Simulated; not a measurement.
# Pulling apart: 1-atom Pt bridge, between Pt (111) faces with pyramids

When does the contact break, and what does it conduct before?

Program: an electronic-structure code. Level of theory: DFT PBE, plane waves, PAW; relaxation of a junction, electrodes held but for their tips, in the first sound run; inputs show where later runs differ. Results are calculated unless marked as measured.

### Step 1. Set-up

The cell holds 63 atoms: 63 Pt. Cell: a = 8.422 Å, b = 8.422 Å, c = 25.361 Å, α = 90.0°, β = 90.0°, γ = 60.0°. Electrodes: Pt (111) 3x3 face with a four-atom pyramid; the apex atoms were set 5.053 Å apart. Regions: lower lead, 31 atoms (31 Pt); bridge, 1 atom (1 Pt); upper lead, 31 atoms (31 Pt). The structure is stacked along c, and the current runs across the ab planes.

### Step 2. Relaxation of the scattering region, displacement 0 Å

The bridge and the electrodes' tips relax, while 54 atoms stay at the lead's spacing, so that the ends still repeat as a lead.

Input file input.yaml:

```yaml
crystal:
  lattice:
    - [8.4216417639, 0.0, 0.0]
    - [4.210820882, 7.2933557091, 0.0]
    - [0.0, 0.0, 25.3608188969]
  atoms:
    - { symbol: Pt, position: [0.722222222, 0.722222222, 0.0] }
    - { symbol: Pt, position: [0.722222222, 0.055555556, 0.0] }
    - { symbol: Pt, position: [0.722222222, 0.388888889, 0.0] }
    - { symbol: Pt, position: [0.055555556, 0.722222222, 0.0] }
    - { symbol: Pt, position: [0.055555556, 0.055555556, 0.0] }
    - { symbol: Pt, position: [0.055555556, 0.388888889, 0.0] }
    - { symbol: Pt, position: [0.388888889, 0.722222222, 0.0] }
    - { symbol: Pt, position: [0.388888889, 0.055555556, 0.0] }
    - { symbol: Pt, position: [0.388888889, 0.388888889, 0.0] }
    - { symbol: Pt, position: [0.833333333, 0.833333333, 0.090378807] }
    - { symbol: Pt, position: [0.833333333, 0.166666667, 0.090378807] }
    - { symbol: Pt, position: [0.833333333, 0.5, 0.090378807] }
    - { symbol: Pt, position: [0.166666667, 0.833333333, 0.090378807] }
    - { symbol: Pt, position: [0.166666667, 0.166666667, 0.090378807] }
    - { symbol: Pt, position: [0.166666667, 0.5, 0.090378807] }
    - { symbol: Pt, position: [0.5, 0.833333333, 0.090378807] }
    - { symbol: Pt, position: [0.5, 0.166666667, 0.090378807] }
    - { symbol: Pt, position: [0.5, 0.5, 0.090378807] }
    - { symbol: Pt, position: [0.944444444, 0.944444444, 0.180757615] }
    - { symbol: Pt, position: [0.944444444, 0.277777778, 0.180757615] }
    - { symbol: Pt, position: [0.944444444, 0.611111111, 0.180757615] }
    - { symbol: Pt, position: [0.277777778, 0.944444444, 0.180757615] }
    - { symbol: Pt, position: [0.277777778, 0.277777778, 0.180757615] }
    - { symbol: Pt, position: [0.277777778, 0.611111111, 0.180757615] }
    - { symbol: Pt, position: [0.611111111, 0.944444444, 0.180757615] }
    - { symbol: Pt, position: [0.611111111, 0.277777778, 0.180757615] }
    - { symbol: Pt, position: [0.611111111, 0.611111111, 0.180757615] }
    - { symbol: Pt, position: [0.388888889, 0.388888889, 0.271136422] }
    - { symbol: Pt, position: [0.722222222, 0.388888889, 0.271136422] }
    - { symbol: Pt, position: [0.388888889, 0.722222222, 0.271136422] }
    - { symbol: Pt, position: [0.5, 0.5, 0.355188713] }
    - { symbol: Pt, position: [0.511874169, 0.5, 0.454810596] }
    - { symbol: Pt, position: [0.5, 0.5, 0.554432479] }
    - { symbol: Pt, position: [0.611111111, 0.611111111, 0.63848477] }
    - { symbol: Pt, position: [0.277777778, 0.611111111, 0.63848477] }
    - { symbol: Pt, position: [0.611111111, 0.277777778, 0.63848477] }
    - { symbol: Pt, position: [0.388888889, 0.388888889, 0.728863578] }
    - { symbol: Pt, position: [0.388888889, 0.722222222, 0.728863578] }
    - { symbol: Pt, position: [0.388888889, 0.055555556, 0.728863578] }
    - { symbol: Pt, position: [0.722222222, 0.388888889, 0.728863578] }
    - { symbol: Pt, position: [0.722222222, 0.722222222, 0.728863578] }
    - { symbol: Pt, position: [0.722222222, 0.055555556, 0.728863578] }
    - { symbol: Pt, position: [0.055555556, 0.388888889, 0.728863578] }
    - { symbol: Pt, position: [0.055555556, 0.722222222, 0.728863578] }
    - { symbol: Pt, position: [0.055555556, 0.055555556, 0.728863578] }
    - { symbol: Pt, position: [0.5, 0.5, 0.819242385] }
    - { symbol: Pt, position: [0.5, 0.833333333, 0.819242385] }
    - { symbol: Pt, position: [0.5, 0.166666667, 0.819242385] }
    - { symbol: Pt, position: [0.833333333, 0.5, 0.819242385] }
    - { symbol: Pt, position: [0.833333333, 0.833333333, 0.819242385] }
    - { symbol: Pt, position: [0.833333333, 0.166666667, 0.819242385] }
    - { symbol: Pt, position: [0.166666667, 0.5, 0.819242385] }
    - { symbol: Pt, position: [0.166666667, 0.833333333, 0.819242385] }
    - { symbol: Pt, position: [0.166666667, 0.166666667, 0.819242385] }
    - { symbol: Pt, position: [0.611111111, 0.611111111, 0.909621193] }
    - { symbol: Pt, position: [0.611111111, 0.944444444, 0.909621193] }
    - { symbol: Pt, position: [0.611111111, 0.277777778, 0.909621193] }
    - { symbol: Pt, position: [0.944444444, 0.611111111, 0.909621193] }
    - { symbol: Pt, position: [0.944444444, 0.944444444, 0.909621193] }
    - { symbol: Pt, position: [0.944444444, 0.277777778, 0.909621193] }
    - { symbol: Pt, position: [0.277777778, 0.611111111, 0.909621193] }
    - { symbol: Pt, position: [0.277777778, 0.944444444, 0.909621193] }
    - { symbol: Pt, position: [0.277777778, 0.277777778, 0.909621193] }
kpoints:
  mp_grid: { grid: [2, 2, 1] }
scf:
  occupations: { method: fermi_dirac, width: 0.1 }
hamiltonian:
  xc: pbe
relax:
  constraints:
    - { sites: [0, 1, 2, 3, 4, 5, 6, 7, 8, 9, 10, 11, 12, 13, 14, 15, 16, 17, 18, 19, 20, 21, 22, 23, 24, 25, 26, 36, 37, 38, 39, 40, 41, 42, 43, 44, 45, 46, 47, 48, 49, 50, 51, 52, 53, 54, 55, 56, 57, 58, 59, 60, 61, 62] }
  f_tol: 0.05
  max_steps: 45
```

Run with:

```console
dft run input.yaml --threads 16 --pin off --max-ram 61440MiB --backend cuda --events-out ev --progress --plain --runs-dir out --max-vram 78GiB
```

Planned after this: transmission between the leads, displacement 0 Å; relaxation of the scattering region, displacement 0.35 Å; transmission, displacement 0.35 Å; relaxing the junction, displacement 0.7 Å; transmission between the leads, displacement 0.7 Å; relaxing the junction, displacement 1.05 Å; the open system, displacement 1.05 Å; relaxing the junction, displacement 1.4 Å; transmission between the leads, displacement 1.4 Å; relaxation of the scattering region, displacement 1.8 Å; transmission, displacement 1.8 Å; relaxation of the scattering region, displacement 2.3 Å; side by side; transmission between the leads, box 27.7 Å, displacement 2.3 Å; the series together.

What does the calculation give for the conductance at 0 Å; conductance at 2.3 Å; and largest mean force between two steps, from the relaxed energies?

Along the trace the conductance goes from 2.04 G₀ to 0.00720 G₀. The mean force, from the relaxations' energies at zero smearing, peaks at 3.00 nN between 0 and 0.35 Å and falls to 0.03 nN by the last step, so the contact gives way after its peak and the current then tunnels. From the first step to the last, the distance that grows most is that between a tip atom and the bridge, from 2.58 to 5.59 Å. The largest force falls in the first interval, so the trace may begin past the contact's plateau.

- conductance at 0 Å: 2.04 G₀
- conductance at 0.35 Å: 1.41 G₀
- conductance at 0.7 Å: 0.424 G₀
- conductance at 1.05 Å: 0.158 G₀
- conductance at 1.4 Å: 0.0626 G₀
- conductance at 1.8 Å: 0.0235 G₀
- conductance at 2.3 Å: 0.00720 G₀
- largest mean force between two steps, from the relaxed energies: 3.00 nN

Only 9 atoms are free. On the relaxations' thin mesh such forces are good to some tenths of a nN. Each step is relaxed from the one before without thermal motion; a real trace also samples thermal rearrangements. Transport is coherent and elastic here: the atoms are frozen, so scattering by vibrations plays no part. The free region is short: held atoms still bear up to 1.2 eV/Å after a relaxation. Spin-orbit coupling is left out, which matters for the bands of heavy atoms. In 7 runs the program finds the step of the lead's Hamiltonian too large, so longer leads may change the transmission. One term of the program's error estimate for a conductance, of a junction or of the perfect wire, exceeds 1000 % in this session. A junction with open d shells ran without spin, and none was tried there; atoms at the junction may want a moment.

Wall times in the study that this comes from, which may hold more runs than are used here (PBE, Pt, 63 atoms, cutoff 420 eV), all on 1 × NVIDIA GB200 (shared by up to 2 runs) with 16 threads of Arm Neoverse V2, shared host:

| run | k-mesh | runs | wall time |
| --- | --- | --- | --- |
| relaxation of atoms | 2×2×1 | 7 | 5.4 to 8.2 s each |
| SCF and transmission | 4×4×1 | 7 | 4.5 to 5.5 min each |

[Logs are printed without paths, hosts, clocks, repeated set-up lines and the standing remarks that a program may print on its own settings, such as how far it seeks lower states.]

[Hosts, paths, dates, database ids (printed as entryN), source tags and the programs' standing remarks are cut or masked in the printed files.]
